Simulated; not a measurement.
# CoSi2/CaF2/CoSi2: conductance against the thickness of the layer, part 2 of 2

Aim: the conductance of CoSi2/CaF2/CoSi2 junctions as the barrier thickens. Both electrodes are CoSi2 fluorite(111); the barrier is CaF2 fluorite(111) (whole trilayers). In the first transport cell, after relaxation, the nearest pair of electrode and barrier is Si–F at 3.02 Å, along the normal, too long for a bond, at the lower face and Si–F at 3.02 Å, along the normal, too long for a bond, at the upper one. A gap without bonds adds to the barrier. All share a net of side 3.79 Å, which strains the lower electrode by +0.0 % and the barrier by -2.7 %, against typed lattice constants near PBE's. The first steps treat the bulk electrodes alone.

PBE DFT, plane waves, PAW files (the session's first sound run).

So far, transmission at the Fermi level (a spin, zone mean): step 4 (transmission over a wide range of energy) 5.1e-8. Also channels of the lower lead: step 4 1.27.

### 5. Conductance on a fine mesh, atomic planes in the barrier 6, gap between the electrodes 11.01 Å

System of this step: CoSi2/CaF2/CoSi2. The cell holds 58 atoms: 18 Co, 34 Si, 4 F and 2 Ca. Its edges and angles: a = 3.790 Å, b = 3.790 Å, c = 75.822 Å, α = 90.0°, β = 90.0°, γ = 120.0°. Regions: left electrode, 26 atoms (9 Co and 17 Si); barrier, 6 atoms (4 F and 2 Ca); right electrode, 26 atoms (17 Si and 9 Co). Vacuum lies along c.

The conductance needs T(E) within ten thermal energies of the Fermi level, on steps under 1.5 kT, and a finer mesh (24×24), since the current can rest on few wavevectors.

input.yaml

```yaml
crystal:
  lattice:
    - [3.79, 0.0, 0.0]
    - [-1.895, 3.2822362803, 0.0]
    - [0.0, 0.0, 75.8217105651]
  atoms:
    - { symbol: Co, position: [0.66666667, 0.33333333, 0.0923218422] }
    - { symbol: Si, position: [0.0, 0.0, 0.1024907301] }
    - { symbol: Si, position: [0.66666667, 0.33333333, 0.1229280585] }
    - { symbol: Co, position: [0.0, 0.0, 0.1330969465] }
    - { symbol: Si, position: [0.33333333, 0.66666667, 0.1432658344] }
    - { symbol: Si, position: [0.0, 0.0, 0.1637031628] }
    - { symbol: Co, position: [0.33333333, 0.66666667, 0.1738720507] }
    - { symbol: Si, position: [0.66666667, 0.33333333, 0.1840409386] }
[... 46 atom lines left out ...]
    - { symbol: Co, position: [0.33333333, 0.66666667, 0.8669030535] }
    - { symbol: Si, position: [0.66666667, 0.33333333, 0.8770719415] }
    - { symbol: Si, position: [0.33333333, 0.66666667, 0.8975092699] }
    - { symbol: Co, position: [0.66666667, 0.33333333, 0.9076781578] }
kpoints:
  mp_grid: { grid: [8, 8, 1] }
scf:
  occupations: { method: fermi_dirac, width: 0.1 }
  max_iter: 150
hamiltonian:
  xc: pbe
output:
  transmission:
    kmesh: [24, 24]
    e_range: [-0.26, 0.27]
    de: 0.0375
    leads: [[11, 14], [44, 47]]
```

Run with:

```bash
dft run input.yaml --threads 8 --pin off --max-ram 24576MiB --backend cpu --events-out ev --progress --plain --runs-dir out
```

Run time: 3.1 min. Hardware: 8 threads of Arm Neoverse V1, shared host; peak memory 11 GiB; 21 min of CPU time.

This step gave:

| Quantity | Value |
| --- | --- |
| free energy | -120785.9965 eV |
| Fermi energy | 8.853 eV |
| transmission at the Fermi level (a spin, zone mean) | 4.75e-6 |
| channels of the lower lead | 1.307 |
| channels of the upper lead | 1.307 |
| ballistic conductance of the lower lead | 8.10e14 S/m² |
| ballistic conductance of the upper lead | 8.10e14 S/m² |
| junction conductance | 3.13e9 S/m² |
| error estimates by source, in the log's order | 0.4, 0.4, 9.4, 69.7, 3.4 % |
| resistance-area product beyond the leads | 319.2 Ω um² |

One spin. Transmission, zone mean against energy, zero at the Fermi level:

```csv
energy (eV),"transmission, zone mean"
-0.260,5.3e-6
-0.223,5.6e-6
-0.185,5.9e-6
-0.147,5.6e-6
-0.110,5.4e-6
-0.072,5.4e-6
-0.035,5.3e-6
0.003,4.7e-6
0.040,4.3e-6
0.077,4.7e-6
0.115,4.7e-6
0.152,4.4e-6
0.190,4.2e-6
0.228,4.2e-6
0.265,4.5e-6
```

One spin. The open channels, zone mean, lower lead = upper lead by energy, zero at the Fermi level:

```csv
energy (eV),"open channels, zone mean, lower lead = upper lead"
-0.260,1.56
-0.223,1.54
-0.185,1.49
-0.147,1.44
-0.110,1.40
-0.072,1.38
-0.035,1.32
0.003,1.31
0.040,1.26
0.077,1.21
0.115,1.21
0.152,1.20
0.190,1.16
0.228,1.14
0.265,1.09
```

Transmission over k1 and k2. At 0.0025 eV from the Fermi level.

Ten even steps from '0' (0.00 × 1e-5) to '9' (2.22 × 1e-5):
```
000111111110000000550000
000000000000000000000000
210010000001001200000000
510101130311010150000000
510011123321110015500005
610011154445111001650005
510032544444452300150000
510003444444444300015000
210033444566544433001200
010012444678764442100100
000111544689986445111000
000001144579997544110000
000011154468998644511100
000100124446787644421001
200210033444566544433001
500051000344444444430001
500005100325444444523001
650005610011154445111001
550000551001112332111001
500000005101011303110101
200000000210010000001001
000000000000000000000000
000005500000001111111100
000255655200000255655200
```
Columns: k1 (b1) from -0.5 to 0.458; rows upwards: k2 (b2) from -0.5 to 0.458.

G = 3.1e9 S/m² (1/G = 319 Ω µm²). The largest error estimate is 70 %, from the leads' potential steps. In the worse lead the potential repeats within 6.9 meV, which the program lets pass, though it still puts 70 % of error on the junction's conductance through them. By hand, Landauer's formula with T at one energy: G = (e²/h) ΣT / A = 3.874e-5 S × 9.5e-6 / 12.44 Å² = 3.0e9 S/m², with T summed over both spins. The printed value averages T over the Fermi window and is 1.1 times this.

### 6. Conductance, 61 atoms

System of this step: CoSi2/CaF2/CoSi2. The cell holds 61 atoms: 18 Co, 34 Si, 6 F and 3 Ca. Its edges and angles: a = 3.790 Å, b = 3.790 Å, c = 79.089 Å, α = 90.0°, β = 90.0°, γ = 120.0°. Regions: left electrode, 26 atoms (9 Co and 17 Si); barrier, 9 atoms (6 F and 3 Ca); right electrode, 26 atoms (17 Si and 9 Co). Vacuum lies along c.

Barrier layers are added or taken out in the middle, and the relaxed faces stay.

input.yaml

```yaml
crystal:
  lattice:
    - [3.79, 0.0, 0.0]
    - [-1.895, 3.2822362803, 0.0]
    - [0.0, 0.0, 79.0894882917]
  atoms:
    - { symbol: Co, position: [0.66666667, 0.33333333, 0.0885073371] }
    - { symbol: Si, position: [0.0, 0.0, 0.0982560723] }
    - { symbol: Si, position: [0.66666667, 0.33333333, 0.1178489819] }
    - { symbol: Co, position: [0.0, 0.0, 0.1275977171] }
    - { symbol: Si, position: [0.33333333, 0.66666667, 0.1373464522] }
    - { symbol: Si, position: [0.0, 0.0, 0.1569393619] }
    - { symbol: Co, position: [0.33333333, 0.66666667, 0.1666880971] }
    - { symbol: Si, position: [0.66666667, 0.33333333, 0.1764368322] }
[... 49 atom lines left out ...]
    - { symbol: Co, position: [0.66666667, 0.33333333, 0.8724022829] }
    - { symbol: Si, position: [0.0, 0.0, 0.8821510181] }
    - { symbol: Si, position: [0.66666667, 0.33333333, 0.9017439277] }
    - { symbol: Co, position: [0.0, 0.0, 0.9114926629] }
kpoints:
  mp_grid: { grid: [8, 8, 1] }
scf:
  occupations: { method: fermi_dirac, width: 0.1 }
  max_iter: 150
hamiltonian:
  xc: pbe
output:
  transmission:
    kmesh: [24, 24]
    e_range: [-0.26, 0.27]
    de: 0.0375
    leads: [[11, 14], [47, 50]]
```

Wall time 3.3 min (8 threads); peak memory 12 GiB.

This step gave:

One spin. Table of transmission, zone mean by energy, zero at the Fermi level:

```csv
energy (eV),"transmission, zone mean"
-0.260,4.1e-8
-0.223,4.4e-8
-0.185,4.7e-8
-0.147,4.8e-8
-0.110,4.8e-8
-0.072,5.0e-8
-0.035,5.1e-8
0.003,5.1e-8
0.040,5.3e-8
0.077,5.8e-8
0.115,6.1e-8
0.152,6.2e-8
0.190,6.3e-8
0.228,6.5e-8
0.265,7.1e-8
```

One spin. Open channels, zone mean, lower lead = upper lead against energy, zero at the Fermi level:

```csv
energy (eV),"open channels, zone mean, lower lead = upper lead"
-0.260,1.56
-0.223,1.54
-0.185,1.49
-0.147,1.44
-0.110,1.40
-0.072,1.38
-0.035,1.32
0.003,1.31
0.040,1.26
0.077,1.21
0.115,1.21
0.152,1.20
0.190,1.16
0.228,1.14
0.265,1.09
```

Transmission over k1 and k2. At 0.0025 eV from the Fermi level.

Ten even steps from '0' (0.00 × 1e-7) to '9' (6.13 × 1e-7):
```
000000000000000000000000
000000000000000000000000
000000000000000000000000
000000000000000000000000
000000001100000000000000
000000011111000000000000
000000111111110000000000
000001112222211100000000
000001112344321110000000
000000112467642110000000
000000112478874211000000
000000012368986321000000
000000011247887421100000
000000001124676421100000
000000001112344321110000
000000000111222221110000
000000000001111111100000
000000000000011111000000
000000000000000110000000
000000000000000000000000
000000000000000000000000
000000000000000000000000
000000000000000000000000
000000000000000000000000
```
Columns: k1 (b1) from -0.5 to 0.458; rows upwards: k2 (b2) from -0.5 to 0.458.

G = 3.3e7 S/m² (1/G = 30281 Ω µm²), 0.011 times the step before of this kind. The largest error estimate is 493 %, from the leads' potential steps. In the worse lead the potential repeats within 6.9 meV, which the program lets pass, though it still puts 493 % of error on the junction's conductance through them.

### 7. Conductance on a fine mesh, atomic planes in the barrier 12, gap between the electrodes 17.55 Å

System of this step: CoSi2/CaF2/CoSi2. The cell holds 64 atoms: 18 Co, 34 Si, 8 F and 4 Ca. Its edges and angles: a = 3.790 Å, b = 3.790 Å, c = 82.357 Å, α = 90.0°, β = 90.0°, γ = 120.0°. Regions: left electrode, 26 atoms (9 Co and 17 Si); barrier, 12 atoms (8 F and 4 Ca); right electrode, 26 atoms (17 Si and 9 Co). Vacuum lies along c.

input.yaml

```yaml
crystal:
  lattice:
    - [3.79, 0.0, 0.0]
    - [-1.895, 3.2822362803, 0.0]
    - [0.0, 0.0, 82.3572660184]
  atoms:
    - { symbol: Co, position: [0.66666667, 0.33333333, 0.0849955364] }
    - { symbol: Si, position: [0.0, 0.0, 0.0943574605] }
    - { symbol: Si, position: [0.66666667, 0.33333333, 0.1131729612] }
    - { symbol: Co, position: [0.0, 0.0, 0.1225348854] }
    - { symbol: Si, position: [0.33333333, 0.66666667, 0.1318968095] }
    - { symbol: Si, position: [0.0, 0.0, 0.1507123102] }
    - { symbol: Co, position: [0.33333333, 0.66666667, 0.1600742344] }
    - { symbol: Si, position: [0.66666667, 0.33333333, 0.1694361585] }
[... 52 atom lines left out ...]
    - { symbol: Co, position: [0.0, 0.0, 0.8774651146] }
    - { symbol: Si, position: [0.33333333, 0.66666667, 0.8868270388] }
    - { symbol: Si, position: [0.0, 0.0, 0.9056425395] }
    - { symbol: Co, position: [0.33333333, 0.66666667, 0.9150044636] }
kpoints:
  mp_grid: { grid: [8, 8, 1] }
scf:
  occupations: { method: fermi_dirac, width: 0.1 }
  max_iter: 150
hamiltonian:
  xc: pbe
output:
  transmission:
    kmesh: [24, 24]
    e_range: [-0.26, 0.27]
    de: 0.0375
    leads: [[11, 14], [50, 53]]
```

Wall time 3.3 min (8 threads); peak memory 13 GiB; 22 min of CPU time.

G = 5.4e5 S/m² (1/G = 1.9e6 Ω µm²), 0.016 times the step before of this kind. Apart from band edges and resonances, the largest error estimate is 6.3 %, from the mesh across the current. For edges and narrow resonances that could lie between the energies solved the program puts 24 %, while dropping every other energy moves G by 0 %. In the worse lead the potential repeats within 6.9 meV, which the program lets pass.

### 8. Conductance on a fine mesh, atomic planes in the barrier 18, gap between the electrodes 24.08 Å

System of this step: CoSi2/CaF2/CoSi2. The cell holds 70 atoms: 18 Co, 34 Si, 12 F and 6 Ca. Cell: a = 3.790 Å, b = 3.790 Å, c = 88.893 Å, α = 90.0°, β = 90.0°, γ = 120.0°. Regions: left electrode, 26 atoms (9 Co and 17 Si); barrier, 18 atoms (12 F and 6 Ca); right electrode, 26 atoms (17 Si and 9 Co). Vacuum lies along c.

input.yaml

```yaml
crystal:
  lattice:
    - [3.79, 0.0, 0.0]
    - [-1.895, 3.2822362803, 0.0]
    - [0.0, 0.0, 88.8928214716]
  atoms:
    - { symbol: Co, position: [0.66666667, 0.33333333, 0.0787465161] }
    - { symbol: Si, position: [0.0, 0.0, 0.0874201353] }
    - { symbol: Si, position: [0.66666667, 0.33333333, 0.1048522875] }
    - { symbol: Co, position: [0.0, 0.0, 0.1135259066] }
    - { symbol: Si, position: [0.33333333, 0.66666667, 0.1221995258] }
    - { symbol: Si, position: [0.0, 0.0, 0.139631678] }
    - { symbol: Co, position: [0.33333333, 0.66666667, 0.1483052971] }
    - { symbol: Si, position: [0.66666667, 0.33333333, 0.1569789163] }
[... 58 atom lines left out ...]
    - { symbol: Co, position: [0.66666667, 0.33333333, 0.8864740934] }
    - { symbol: Si, position: [0.0, 0.0, 0.8951477125] }
    - { symbol: Si, position: [0.66666667, 0.33333333, 0.9125798647] }
    - { symbol: Co, position: [0.0, 0.0, 0.9212534839] }
kpoints:
  mp_grid: { grid: [8, 8, 1] }
scf:
  occupations: { method: fermi_dirac, width: 0.1 }
  max_iter: 150
hamiltonian:
  xc: pbe
output:
  transmission:
    kmesh: [24, 24]
    e_range: [-0.26, 0.27]
    de: 0.0375
    leads: [[11, 14], [56, 59]]
```

Wall time 4 min (8 threads); peak memory 14 GiB; 27 min of CPU time.

One spin. Transmission, zone mean against energy, zero at the Fermi level:

```csv
energy (eV),"transmission, zone mean"
-0.260,2.2e-13
-0.223,2.4e-13
-0.185,2.6e-13
-0.147,2.8e-13
-0.110,3.0e-13
-0.072,3.2e-13
-0.035,3.5e-13
0.003,3.7e-13
0.040,4.0e-13
0.077,4.4e-13
0.115,4.7e-13
0.152,5.1e-13
0.190,5.6e-13
0.228,6.0e-13
0.265,6.6e-13
```

G = 233 S/m² (1/G = 4.3e9 Ω µm²), 4.3e-4 times the step before of this kind. The largest error estimate is 13 %, from the mesh across the current. In the worse lead the potential repeats within 6.9 meV, which the program lets pass.

### 9. Conductance, atomic planes in the barrier 21, gap between the electrodes 27.35 Å

System of this step: CoSi2/CaF2/CoSi2. The cell holds 73 atoms: 18 Co, 34 Si, 14 F and 7 Ca. Its edges and angles: a = 3.790 Å, b = 3.790 Å, c = 92.161 Å, α = 90.0°, β = 90.0°, γ = 120.0°. Regions: left electrode, 26 atoms (9 Co and 17 Si); barrier, 21 atoms (14 F and 7 Ca); right electrode, 26 atoms (17 Si and 9 Co). Vacuum lies along c.

input.yaml

```yaml
crystal:
  lattice:
    - [3.79, 0.0, 0.0]
    - [-1.895, 3.2822362803, 0.0]
    - [0.0, 0.0, 92.1605991982]
  atoms:
    - { symbol: Co, position: [0.66666667, 0.33333333, 0.0759543673] }
    - { symbol: Si, position: [0.0, 0.0, 0.0843204422] }
    - { symbol: Si, position: [0.66666667, 0.33333333, 0.1011344952] }
    - { symbol: Co, position: [0.0, 0.0, 0.1095005701] }
    - { symbol: Si, position: [0.33333333, 0.66666667, 0.117866645] }
    - { symbol: Si, position: [0.0, 0.0, 0.134680698] }
    - { symbol: Co, position: [0.33333333, 0.66666667, 0.1430467729] }
    - { symbol: Si, position: [0.66666667, 0.33333333, 0.1514128478] }
[... 61 atom lines left out ...]
    - { symbol: Co, position: [0.0, 0.0, 0.8904994299] }
    - { symbol: Si, position: [0.33333333, 0.66666667, 0.8988655048] }
    - { symbol: Si, position: [0.0, 0.0, 0.9156795578] }
    - { symbol: Co, position: [0.33333333, 0.66666667, 0.9240456327] }
kpoints:
  mp_grid: { grid: [8, 8, 1] }
scf:
  occupations: { method: fermi_dirac, width: 0.1 }
  max_iter: 150
hamiltonian:
  xc: pbe
output:
  transmission:
    kmesh: [24, 24]
    e_range: [-0.26, 0.27]
    de: 0.0375
    leads: [[11, 14], [59, 62]]
```

It took 4.1 min on 8 threads; peak memory 14 GiB; 28 min of CPU time.

G = 5.43 S/m² (1/G = 1.8e11 Ω µm²), 0.023 times the step before of this kind. The largest error estimate is 16 %, from the mesh across the current. In the worse lead the potential repeats within 6.9 meV, which the program lets pass.

### 10. Comparing the runs

Times are for 8 threads of Arm Neoverse V1, shared host. The runs compared:

```csv
no.,gap between the electrodes (Å),junction conductance (S/m²),resistance-area product beyond the leads (Ω um²),time,memory (GiB)
1,11.01,3.13e9,319.2,3.1 min,11
2,14.28,33024000,30281,3.3 min,12
3,17.55,540040,1851700,3.3 min,13
4,24.08,232.7,4.30e9,4 min,14
5,27.35,5.429,1.84e11,4.1 min,14
```

The runs together. Table of transmission, zone mean by energy, zero at the Fermi level:

```csv
energy (eV),11.01,14.28,17.55,24.08,27.35
-0.260,5.3e-6,4.1e-8,5.7e-10,2.2e-13,4.9e-15
-0.223,5.6e-6,4.4e-8,6.1e-10,2.4e-13,5.3e-15
-0.185,5.9e-6,4.7e-8,6.4e-10,2.6e-13,5.8e-15
-0.147,5.6e-6,4.8e-8,6.9e-10,2.8e-13,6.2e-15
-0.110,5.4e-6,4.8e-8,7.2e-10,3.0e-13,6.8e-15
-0.072,5.4e-6,5.0e-8,7.7e-10,3.2e-13,7.4e-15
-0.035,5.3e-6,5.1e-8,8.2e-10,3.5e-13,8.0e-15
0.003,4.7e-6,5.1e-8,8.6e-10,3.7e-13,8.7e-15
0.040,4.3e-6,5.3e-8,9.1e-10,4.0e-13,9.5e-15
0.077,4.7e-6,5.8e-8,9.9e-10,4.4e-13,1.0e-14
0.115,4.7e-6,6.1e-8,1.1e-9,4.7e-13,1.1e-14
0.152,4.4e-6,6.2e-8,1.1e-9,5.1e-13,1.2e-14
0.190,4.2e-6,6.3e-8,1.2e-9,5.6e-13,1.4e-14
0.228,4.2e-6,6.5e-8,1.2e-9,6.0e-13,1.5e-14
0.265,4.5e-6,7.1e-8,1.3e-9,6.6e-13,1.6e-14
```

### 11. Decay with thickness

This step: Fit of the logarithm of the conductance against the barrier's thickness, from PBE DFT, plane waves, PAW files.

No new run: the logarithm is fitted against the thickness.

Numbers from this step:

```yaml
decay_constant_of_the_conductance: 1.23 Å⁻¹
r_m_s_misfit_of_ln_g: 0.24
```

From the end points alone, β = ln(3.13e+09 / 5.43) / 16.34 Å = 20.17 / 16.34 Å = 1.23 Å⁻¹. One end point carries an error estimate of 70 %; a factor of 1.7 on it would move β by 0.03 Å⁻¹.

### 12. What came out

```yaml
1_g_at_11p0_a_gap: 319 Ω um²
1_g_at_27p4_a_gap: 1.8e11 Ω um²
decay_constant_beta: 1.23 Å⁻¹
```

In words: A fit of ln G against d gives β = 1.2 Å⁻¹, and step by step the slopes are 1.39, 1.26, 1.19 and 1.15 Å⁻¹. They differ by more than a fifth, so the fit is an average; how much of this is a real bend and how much error of the runs wasn't traced. At the Fermi level the layers of the barrier in the wide-window run (9 planes) hold from 2.9e-5 to 0.013 states an eV and atom. For band edges and narrow resonances between the energies solved the program's estimate reaches 24 %, so such features can't be ruled out. The program's largest other error estimate on these conductances is 493 %, from the leads' potential steps, in the run that gave 3.3e7 S/m², so that value may be off by a large factor, and what is derived from it shares the doubt. No spin-orbit coupling, phonons, disorder or image charges enter; the interfaces are ordered, one cell wide and lattice-matched by strain. Semilocal gaps are too small, which can bring a band edge of the barrier nearer to the Fermi level than it is.

[Logs are printed without paths, hosts, clocks, repeated set-up lines and the standing remarks that a program may print on its own settings, such as how far it seeks lower states.]

[Hosts, paths, dates, database ids (printed as entryN), source tags and the programs' standing remarks are cut or masked in the printed files.]
